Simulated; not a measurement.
# Superlattices: ScAlN2 by DFT and G0W0

Aim: follow the gap through superlattices (ScAlN2).

Program: an electronic-structure code. Level of theory: PBEsol, HSE06 and G0W0, plane waves, PAW. Results are calculated unless marked as measured.

The structure was built from a prototype and need not be the compound's stable phase.

## (1) Set-up

Symmetry: P3m1, No. 156, trigonal system. Conventional cell: a = 3.328 Å, b = 3.328 Å, c = 5.100 Å, α = 90.00°, β = 90.00°, γ = 120.00°. Nearest to Al lie 4 N at 1.88 to 1.98 Å. N has 1 Al at 1.88 Å and 3 Sc at 2.01 Å nearest. Sc has 4 N at 2.01 to 2.15 Å nearest. Nearest to N lie 3 Al at 1.98 Å and 1 Sc at 2.15 Å. It derives from AlN. Farther neighbours and most contacts between anions are not listed.

Structure file:

```cif
data_structure
_symmetry_space_group_name_H-M 'P 1'
_symmetry_Int_Tables_number 1
_cell_length_a 3.3279
_cell_length_b 3.3279
_cell_length_c 5.1004
_cell_angle_alpha 90.000
_cell_angle_beta 90.000
_cell_angle_gamma 120.000
_cell_volume 48.92
loop_
_atom_site_label
_atom_site_type_symbol
_atom_site_fract_x
_atom_site_fract_y
_atom_site_fract_z
_atom_site_occupancy
Al1 Al 0.33333 0.66667 0.04842 1
N2 N 0.33333 0.66667 0.41745 1
Sc3 Sc 0.66667 0.33333 0.53538 1
N4 N 0.66667 0.33333 0.95598 1
```

The structure was relaxed with PBEsol.

## (2) ScAlN2, (AlN)1(ScN)1 along [0001]: PBEsol

Levels along a band path, at the cheap level, show where the edges lie and whether the meshes to come will hold them.

This step: DFT, PBEsol, plane waves, PAW; PAW set soft_1.

input.yaml

```yaml
crystal:
  lattice:
    - [3.32785183, 0.0, 0.0]
    - [-1.663925915, 2.8820042248, 0.0]
    - [0.0, 0.0, 5.1004472896]
  atoms:
    - { symbol: Al, position: [0.3333333333, 0.6666666667, 0.0484213202] }
    - { symbol: "N", position: [0.3333333333, 0.6666666667, 0.4174526735] }
    - { symbol: Sc, position: [0.6666666667, 0.3333333333, 0.5353816109] }
    - { symbol: "N", position: [0.6666666667, 0.3333333333, 0.9559789376] }
kpoints:
  mp_grid: { grid: [12, 12, 4] }
  band_path:
    path:
      - [[0.0, 0.0, 0.0], [0.5, 0.0, 0.0], [0.33333333, 0.33333333, 0.0], [0.0, 0.0, 0.0], [0.0, 0.0, 0.5], [0.5, 0.0, 0.5], [0.33333333, 0.33333333, 0.5], [0.0, 0.0, 0.5]]
      - [[0.5, 0.0, 0.5], [0.5, 0.0, 0.0]]
      - [[0.33333333, 0.33333333, 0.5], [0.33333333, 0.33333333, 0.0]]
    npoints: 10
hamiltonian:
  xc: pbesol
  pseudopotentials: { kind: paw, paw: { folder: soft_1 }, xc_functional: pbe }
scf:
  occupations: { method: fermi_dirac, width: 0.02 }
  n_extra_bands: 5
output:
  eigenvalues: true
  forces: true
  stress: true
  write_density: true
  write_potential: true
  elf: true
  volumetric_format: npy
```

On the command line:

```bash
$ dft run input.yaml --threads 8 --pin off --max-ram 17510MiB --backend cpu --events-out ev --progress --plain --runs-dir out
```

Numbers of over 12 decimals in the logs are rounded to 6 here.

The program printed:

```text
scf.n_extra_bands = 5 over 12 filled bands (N_el = 24.0): the run solves 17 bands
Engine: dft, aarch64-unknown-linux-gnu
Pseudopotentials: kind: paw
Pseudopotential: Al, paw, valence charge 3, recommended cutoff 420 eV (normal), soft_1/Al.paw
Pseudopotential: N, paw, valence charge 5, recommended cutoff 420 eV (normal), soft_1/N.paw
Pseudopotential: Sc, paw, valence charge 11, recommended cutoff 420 eV (normal), soft_1/Sc.paw
Functional definition: PBEsol
  exchange = pbesol_x
  correlation = pbesol_c
Crystal: 4 atoms, lattice volume = 48.918 Å³
Basis set: ecut = 420 eV, 953 PW (Γ), exchange–correlation on 48×48×72 points (8 copies of the dense FFT grid, shifted against one another)
Bands: 17, of which v1, the nominal top of the filled ones, is band 12 counted from 1 (11 counted from 0)
Symmetry: 6 space group operations
Space group: P3m1 (ITA 156), of the structure as read, at distance tolerance 3.7e-5 Å
k-points: 69 of 576 (time reversal used)
Non-local potential: Al, projectors of the file, l = 0: 2, l = 1: 2, l = 2: 1
Non-local potential: N, projectors of the file, l = 0: 2, l = 1: 2, l = 2: 1
Non-local potential: Sc, projectors of the file, l = 0: 3, l = 1: 2, l = 2: 3, l = 3: 1
PAW form: soft (Blöchl's): semilocal exchange-correlation on the pseudo side does not see the compensation charge
PAW frozen core: Al, regenerated for the run's functional, and the local potential with it (the file was generated under x = pbe(κ = 0.804, μ = 0.219515), c = pbe(β = 0.066725))
PAW frozen core: N, regenerated for the run's functional, and the local potential with it (the file was generated under x = pbe(κ = 0.804, μ = 0.219515), c = pbe(β = 0.066725))
PAW frozen core: Sc, regenerated for the run's functional, and the local potential with it (the file was generated under x = pbe(κ = 0.804, μ = 0.219515), c = pbe(β = 0.066725))
PAW one-centre angular grid: Al, 110 points (default); XC on 64 Gauss nodes
PAW one-centre angular grid: N, 110 points (default); XC on 64 Gauss nodes
PAW one-centre angular grid: Sc, 590 points (default); XC on 64 Gauss nodes
Initial density: superposition of atomic densities (chi_scale 0.1, normalization cell, long waves kept (reshape's long-wave potential 0.05 eV rms))
Initial wavefunctions: pseudopotential atomic-orbital guess
Functional: x = pbesol(κ = 0.804, μ = 0.123457), c = pbesol(β = 0.046)
SCF iter   1: F=—  HF=-3401.146936 eV  |F-HF|=—  |Δ(HF+E_count)|=         —  Δρ=9.56e-2  dr2=6.89e0  ethr=3.10e-3  ⟨swp⟩=5.9  Hψ=5229  notcnv=0
preconditioner: auto → none  [insulator: Δε(μ)=2.602 eV  Ē_g=9.930 eV  σ=0.020 eV  W_gap=1.00  n_scr=8 (ndim 8)  ℏωp=21.2 eV  f_vac=0.000  D(μ)=0.00/eV (n_scr^D=0)  ε∞_Penn≈5.6]
SCF iter   2: F=—  HF=-3399.040951 eV  |F-HF|=—  |Δ(HF+E_count)|=    2.11e0  Δρ=3.55e-2  dr2=4.17e-1  ethr=3.10e-3  ⟨swp⟩=3.4  Hψ=3010  notcnv=0  defer=69
SCF iter   3: F=—  HF=-3398.955495 eV  |F-HF|=—  |Δ(HF+E_count)|=   8.55e-2  Δρ=1.40e-2  dr2=6.32e-2  ethr=1.74e-3  ⟨swp⟩=2.0  Hψ=1954  notcnv=0  defer=69
SCF iter   4: F=—  HF=-3398.948069 eV  |F-HF|=—  |Δ(HF+E_count)|=   7.43e-3  Δρ=3.15e-3  dr2=8.33e-3  ethr=2.63e-4  ⟨swp⟩=2.4  Hψ=1868  notcnv=0  defer=69
SCF iter   5: F=—  HF=-3398.946213 eV  |F-HF|=—  |Δ(HF+E_count)|=   1.86e-3  Δρ=6.74e-4  dr2=2.33e-4  ethr=3.47e-5  ⟨swp⟩=2.1  Hψ=1989  notcnv=0  defer=69
SCF iter   6: F=—  HF=-3398.946175 eV  |F-HF|=—  |Δ(HF+E_count)|=   3.82e-5  Δρ=2.01e-4  dr2=1.54e-5  ethr=9.71e-7  ⟨swp⟩=2.0  Hψ=1683  notcnv=0  defer=69
SCF iter   7: F=—  HF=-3398.946160 eV  |F-HF|=—  |Δ(HF+E_count)|=   1.53e-5  Δρ=2.87e-5  dr2=1.71e-7  ethr=6.42e-8  ⟨swp⟩=2.3  Hψ=1609  notcnv=0  defer=69
SCF iter   8: F=-3398.946160 eV  HF=-3398.946160 eV  |F-HF|=1.20e-9  |Δ(HF+E_count)|=   1.41e-7  Δρ=4.16e-6  dr2=4.65e-9  ethr=4.17e-10  ⟨swp⟩=12.8  Hψ=8111  notcnv=0
SCF 1 converged in 8 iterations: F = -3398.946160 eV  dr2 = 4.65e-9
[...]
NSCF: frozen V_eff on 93 k-points
SCF converged after 8 iterations
Free energy (F): -3398.946160 eV
Harris-Foulkes:  -3398.946160 eV  (|F-HF|=1.20e-9)
Internal energy: -3398.946160 eV  (E = F + TS)
E sigma→0 (E₀):  -3398.946160 eV
Fermi energy:    9.337880 eV
--- Per-component energies (eV) ---
  E_band       = -130.011124
  E_kinetic    = 493.416443
  E_local      = -1366.393378  (includes V_loc(G=0)·N_el)
  E_nonlocal   = 220.851954
  E_hartree    = 512.355867
  E_xc         = -243.045387
  E_vxc        = -288.048523  (∫ρ·V_xc dr)
  E_paw        = -1669.045738  (= ΣΔE_a)
  E_vpaw       = -214.550728  (= ΣTr[D̂ρ^β])
  E_aug_tail   = 0.001833  (compensation charges beyond the density's cutoff)
  E_ewald      = -1347.292114
  E_core_change = 0.204362  (= ΣΔE_core)
  E_smearing   = -0.000000  (= −TS)
  E_closure    = 0.000000  (closes the sum)
  Σ components = -3398.946160   (vs F -3398.946160, Δ=0.00e0)
--- Forces (eV/Å), atoms counted from 1 ---
  atom   1  Al     0.00000000     0.00000000    -0.00083987
  atom   2  N      0.00000000     0.00000000     0.00023035
  atom   3  Sc    -0.00000000    -0.00000000     0.00024170
  atom   4  N      0.00000000    -0.00000000     0.00039387
  max |Σ_I F_I| component: 2.61e-5 eV/Å
--- Stress (GPa, compression-positive) ---
        0.004811       0.000000       0.000000
        0.000000       0.004811      -0.000000
        0.000000      -0.000000      -0.003393
  P = ⅓ Tr σ = 0.0021 GPa (0.021 kbar)
--- Band table (eV; the first three rows and the last of 69) ---
  k-point 0: bands = [... 8 lower, 6.2078, 7.0694, 7.0694, 7.5093, 10.9585, 12.8207, 12.8207, 14.5234, ... 1 higher]
  k-point 1: bands = [... 8 lower, 6.1769, 6.8771, 7.0695, 7.0695, 11.6612, 13.0061, 13.0061, 14.7169, ... 1 higher]
  k-point 2: bands = [... 8 lower, 6.1460, 6.2974, 7.0701, 7.0701, 12.5924, 13.2022, 13.2022, 13.9337, ... 1 higher]
  k-point 68: bands = [... 8 lower, 5.5612, 6.5604, 6.9862, 7.6979, 10.9557, 12.4466, 13.5188, 14.7816, ... 1 higher]
```

Run time: 3.2 s. Hardware: 8 threads of Arm Neoverse N1, shared host; peak memory 0.46 GiB; 18 s of CPU time.

Numbers from this step:

* pressure: 0.002076 GPa
* filled bands: 12
* gap: 3.258 eV
* valence top at: H
* conduction bottom at: H
* least direct gap: 3.258 eV

The gap is direct, at (0.333, 0.333, 0.500).

The electronic bands at the labelled points (eV, zero at the top of the highest nominally filled band):

```csv
point,band 9,band 10,band 11,band 12,band 13,band 14,band 15,band 16
Γ,-1.49,-0.63,-0.63,-0.19,3.26,5.12,5.12,6.83
halfway,-1.84,-1.30,-0.76,-0.19,4.19,5.03,5.34,6.12
M,-1.85,-1.52,-0.45,-0.20,3.76,4.89,5.60,5.75
halfway,-2.30,-1.63,-0.75,-0.13,3.73,4.81,5.46,5.72
K,-2.09,-1.32,-1.30,-0.01,3.28,5.26,5.29,5.44
halfway,-2.11,-1.32,-0.89,-0.19,4.36,4.60,5.85,6.12
Γ,-1.49,-0.63,-0.63,-0.19,3.26,5.12,5.12,6.83
halfway,-1.52,-0.82,-0.63,-0.63,3.96,5.31,5.31,7.02
A,-1.55,-1.40,-0.63,-0.63,4.89,5.50,5.50,6.24
halfway,-1.51,-1.44,-0.59,-0.51,4.50,5.43,5.45,6.89
L,-1.78,-1.63,-0.24,-0.15,3.87,4.87,5.63,5.90
halfway,-2.37,-1.36,-0.42,-0.06,3.70,4.83,5.80,6.09
H,-2.14,-1.14,-0.71,0.00,3.26,4.75,5.82,7.08
halfway,-1.99,-1.17,-0.83,-0.29,4.65,4.97,5.73,6.77
A,-1.55,-1.40,-0.63,-0.63,4.89,5.50,5.50,6.24
jump to L,-1.78,-1.63,-0.24,-0.15,3.87,4.87,5.63,5.90
halfway,-1.95,-1.66,-0.29,-0.22,3.73,4.97,5.74,6.09
M,-1.85,-1.52,-0.45,-0.20,3.76,4.89,5.60,5.75
jump to H,-2.14,-1.14,-0.71,0.00,3.26,4.75,5.82,7.08
halfway,-1.75,-1.35,-1.23,0.00,3.27,5.12,5.51,6.16
K,-2.09,-1.32,-1.30,-0.01,3.28,5.26,5.29,5.44
```

## (3) ScAlN2, (AlN)1(ScN)1 along [0001]: G0W0

G0W0 replaces the xc potential by the self-energy, built once from these orbitals. Only a window of levels is corrected, while the sums run over the empty bands that the input names. This step takes PAW set soft_1 files.

This step: G0W0 on PBEsol, plane waves, PAW; PAW set soft_1.

input.yaml, the sections that differ from step 2:

```yaml
kpoints:
  mp_grid: { grid: [6, 6, 4] }
scf:
  occupations: { method: fixed }
gw:
  n_empty_bands: 128
  ecut_chi: 110.0
  qp_bands: [v2, c2]
  qp_kpoints: band_edges
  screening: { model: contour_deformation }
# crystal, hamiltonian: as in step 2
# output: removed
```

The program printed:

```text
[...]
Crystal: 4 atoms, lattice volume = 48.918 Å³
Basis set: ecut = 420 eV, 953 PW (Γ)
Bands: 16, of which v1, the nominal top of the filled ones, is band 12 counted from 1 (11 counted from 0)
Symmetry: 6 space group operations
[...]
k-points: 24 of 144 (time reversal used)
[...]
SCF iter   1: F=—  HF=-3401.147162 eV  |F-HF|=—  |Δ(HF+E_count)|=         —  Δρ=9.56e-2  dr2=6.89e0  ethr=3.10e-3  ⟨swp⟩=4.0  Hψ=1669  notcnv=0  defer=21
[...]
SCF iter   9: F=-3398.945531 eV  HF=-3398.945531 eV  |F-HF|=2.78e-8  |Δ(HF+E_count)|=   4.58e-7  Δρ=1.52e-5  dr2=3.71e-8  ethr=4.17e-10  ⟨swp⟩=3.2  Hψ=1632  notcnv=0
SCF 1 converged in 9 iterations: F = -3398.945531 eV  dr2 = 3.71e-8
[...]
NSCF: frozen V_eff on 24 k-points
G₀W₀ screening: q 1/24
[... further progress lines ...]
SCF converged after 9 iterations
Free energy (F): -3398.945531 eV
[...]
Internal energy: -3398.945531 eV  (E = F + TS)
E sigma→0 (E₀):  -3398.945531 eV
Fermi energy:    7.698111 eV
[...]
--- Band table (eV; the first three rows and the last of 24) ---
  k-point 0: bands = [... 8 lower, 6.2077, 7.0703, 7.0703, 7.5098, 10.9587, 12.8207, 12.8207, 14.5235]
  k-point 1: bands = [... 8 lower, 6.1769, 6.8775, 7.0704, 7.0704, 11.6614, 13.0062, 13.0062, 14.7170]
  k-point 2: bands = [... 8 lower, 6.1460, 6.2978, 7.0709, 7.0709, 12.5926, 13.2023, 13.2023, 13.9338]
  k-point 23: bands = [... 8 lower, 5.5616, 6.5604, 6.9864, 7.6981, 10.9557, 12.4467, 13.5189, 14.7819]
--- G₀W₀: contour deformation, 6 samples at zero and on the imaginary axis and 2 off it, 144 q-points, 128 empty bands' worth ---
  eigenvalues of the whole cell's RPA ε∞ on this k-mesh (on a slab, of 1 + 4πα/V) = 5.6833, 5.7077, 5.7077; static W/v taken at q = 0 is 0.175428
  bands read: the sum over 140 bands ends inside a degenerate multiplet in 2 slots, whose members it reads at an even weight; the widest, k=0: bands 140 to 141 (counted from 1) at 1/2 each
  gw.qp_kpoints: band_edges: 22 of 24 stored k-points solved, in 1 pass; an edge of the gap read off the rows below is read off those points alone
    valence top: of the k-points left out ik 1 came nearest to being solved in a further pass, in band 11 (counted from 1, as in the quasiparticle table): it holds the edge there only if its correction is more favourable than any solved in that band by at least 0.621 eV; those differ by 0.274 eV
    conduction bottom: of the k-points left out ik 1 came nearest to being solved in a further pass, in band 13 (counted from 1, as in the quasiparticle table): it holds the edge there only if its correction is more favourable than any solved in that band by at least 0.703 eV; those differ by 0.675 eV
    ik  band        ε_KS         Σx   Σc(E_QP)       V_xc       Z   E_QP_lin       E_QP  E_QP is
     0    11      7.0703   -20.7618     3.2188   -16.9807  0.7555     6.5039     6.5082  root
     0    12      7.5098   -21.0496     3.1434   -17.5304  0.7492     7.1320     7.1340  root
     0    13     10.9587    -8.9184    -3.7993   -13.3313  0.8022    11.5758    11.5724  root
     0    14     12.8207   -10.2931    -6.6947   -18.5308  0.7435    14.4170    14.3636  root
     2    11      7.0709   -20.6690     3.1631   -16.9783  0.7547     6.5395     6.5433  root
     2    12      7.0709   -20.6690     3.1631   -16.9783  0.7547     6.5395     6.5433  root
     2    13     12.5926    -9.5922    -4.0430   -14.3876  0.7870    13.3516    13.3451  root
     2    14     13.2023   -10.8088    -6.8995   -19.2812  0.7328    14.8385    14.7752  root
[...]
23    11      6.9864   -20.9939     3.2815   -17.2404  0.7504     6.5111     6.5143  root
    23    12      7.6981   -21.3528     3.0510   -18.0067  0.7495     7.4019     7.4030  root
    23    13     10.9557    -9.5427    -4.9222   -15.5819  0.7794    12.0889    12.0727  root
    23    14     12.4467    -9.3614    -5.7263   -16.3477  0.7647    13.7345    13.7067  root
```

Elapsed: 79 s, on 8 threads; peak memory 0.79 GiB; 8.7 min of CPU time.

Numbers from this step:

```
bands summed                                 : 140
RPA ε∞ on this mesh (eigenvalues)            : 5.683, 5.708, 5.708
plane waves in the screening matrix          : 123
q-points in the mesh                         : 144
G0W0 gap on the mesh                         : 4.169 eV
k of the valence top                         : 0.3333, 0.3333, -0.5
k of the conduction bottom                   : 0, 0, 0
starting gap on the mesh                     : 3.258 eV
Z at the valence top                         : 0.7495
Z at the conduction bottom                   : 0.8022
least direct G0W0 gap on the computed points : 4.438 eV
```

The gap on the mesh goes from 3.26 eV to 4.17 eV, a correction of +0.91 eV. Between the two edge states, bare exchange in place of the xc potential would open the gap by 7.76 eV, and correlation takes back 6.85 eV.

## (4) ScAlN2, (AlN)1(ScN)1 along [0001]: HSE06

The screened hybrid is the usual rung above semilocal functionals: a quarter of exact exchange, cut off beyond a few ångström.

This step: DFT, HSE06, plane waves, PAW; PAW set soft_1.

input.yaml

```yaml
crystal:
  lattice:
    - [3.32785183, 0.0, 0.0]
    - [-1.663925915, 2.8820042248, 0.0]
    - [0.0, 0.0, 5.1004472896]
  atoms:
    - { symbol: Al, position: [0.3333333333, 0.6666666667, 0.0484213202] }
    - { symbol: "N", position: [0.3333333333, 0.6666666667, 0.4174526735] }
    - { symbol: Sc, position: [0.6666666667, 0.3333333333, 0.5353816109] }
    - { symbol: "N", position: [0.6666666667, 0.3333333333, 0.9559789376] }
kpoints:
  mp_grid: { grid: [6, 6, 4] }
  band_path:
    path:
      - [0.0, 0.0, 0.0]
      - [0.5, 0.0, 0.0]
      - [0.33333333, 0.33333333, 0.0]
      - [0.0, 0.0, 0.5]
      - [0.5, 0.0, 0.5]
      - [0.33333333, 0.33333333, 0.5]
    npoints: 1
hamiltonian:
  xc: hse06
  pseudopotentials: { kind: paw, paw: { folder: soft_1 } }
scf:
  occupations: { method: fixed }
  n_extra_bands: 5
output:
  eigenvalues: true
  write_density: true
  write_potential: true
  elf: true
  volumetric_format: npy
```

The program printed:

```text
[...]
davidson cushion auto → on  (no smearing: the cushion is to keep the highest requested band from converging to the state above it; pin scf.eigensolver.cushion to override)
Crystal: 4 atoms, lattice volume = 48.918 Å³
Basis set: ecut = 420 eV, 953 PW (Γ)
Bands: 17, of which v1, the nominal top of the filled ones, is band 12 counted from 1 (11 counted from 0)
Symmetry: 6 space group operations
[...]
k-points: 24 of 144 (time reversal used)
[...]
SCF iter   1: F=—  HF=-3449.318997 eV  |F-HF|=—  |Δ(HF+E_count)|=         —  Δρ=1.04e-1  dr2=7.82e0  ethr=1.00e-1  ⟨swp⟩=3.0  Hψ=1261  notcnv=0
[...]
SCF iter   6: F=-3446.981466 eV  HF=-3446.981806 eV  |F-HF|=3.39e-4  |Δ(HF+E_count)|=   4.00e-4  Δρ=9.29e-4  dr2=4.92e-4  ethr=2.04e-6  ⟨swp⟩=2.2  Hψ=2044  notcnv=0
SCF 1 stopped early in 6 iterations: F = -3446.981466 eV  dr2 = 4.92e-4
[...]
hybrid SCF converged: 2 outer / 10 inner (+6 warm-up), last move |dexx| = 5.71e-7 eV, tail = 1.04e-7 eV
Stability not checked: this state was not tested for a lower state beside it, because the functional holds exact exchange (a hybrid, or Hartree-Fock), whose exchange loop this test does not read (fock_operator; see scf.lower_state_search)
Free energy (F): -3447.654363 eV
Frozen-core exchange: fock
[...]
Internal energy: -3447.654363 eV  (E = F + TS)
E sigma→0 (E₀):  -3447.654363 eV
Fermi energy:    7.017943 eV
[...]
--- Band table (eV; the first three rows and the last of 24) ---
  k-point 0: bands = [... 8 lower, 5.4008, 6.3933, 6.3933, 6.8277, 11.5677, 13.8856, 13.8856, 15.5158, ... 1 higher]
  k-point 1: bands = [... 8 lower, 5.3694, 6.1703, 6.3969, 6.3969, 12.2999, 14.0918, 14.0918, 15.6252, ... 1 higher]
  k-point 2: bands = [... 8 lower, 5.3381, 5.5398, 6.4007, 6.4007, 13.2968, 14.3124, 14.3124, 14.7489, ... 1 higher]
  k-point 23: bands = [... 8 lower, 4.6852, 5.7489, 6.3000, 7.0179, 11.6489, 13.3515, 14.5903, 15.8121, ... 1 higher]
```

Run time: 24 s. Hardware: 8 threads; peak memory 1.6 GiB.

This step gave:

| Quantity | Value |
| --- | --- |
| gap | 4.550 eV |
| valence top at | H |
| conduction bottom at | Γ |
| least direct gap | 4.631 eV |
| exact-exchange fraction | 0.25 |

The gap stands +1.29 eV against PBEsol, and the conduction bottom moves to Γ.

[end of part 1 of 3]

[Paths, hosts, dates, memory and timing lines, banners, echoed tables and standing remarks are left out of the program output.]

[Logs are printed without paths, hosts, clocks, repeated set-up lines and the standing remarks that a program may print on its own settings, such as how far it seeks lower states.]

[Runs of the session that timed out or met a known fault of the program may be left out.]

[Cells called generated may have been cut or substituted from an entry of the Crystallography Open Database or the Materials Project.]

[Hosts, paths, dates, database ids (printed as entryN), source tags and the programs' standing remarks are cut or masked in the printed files.]
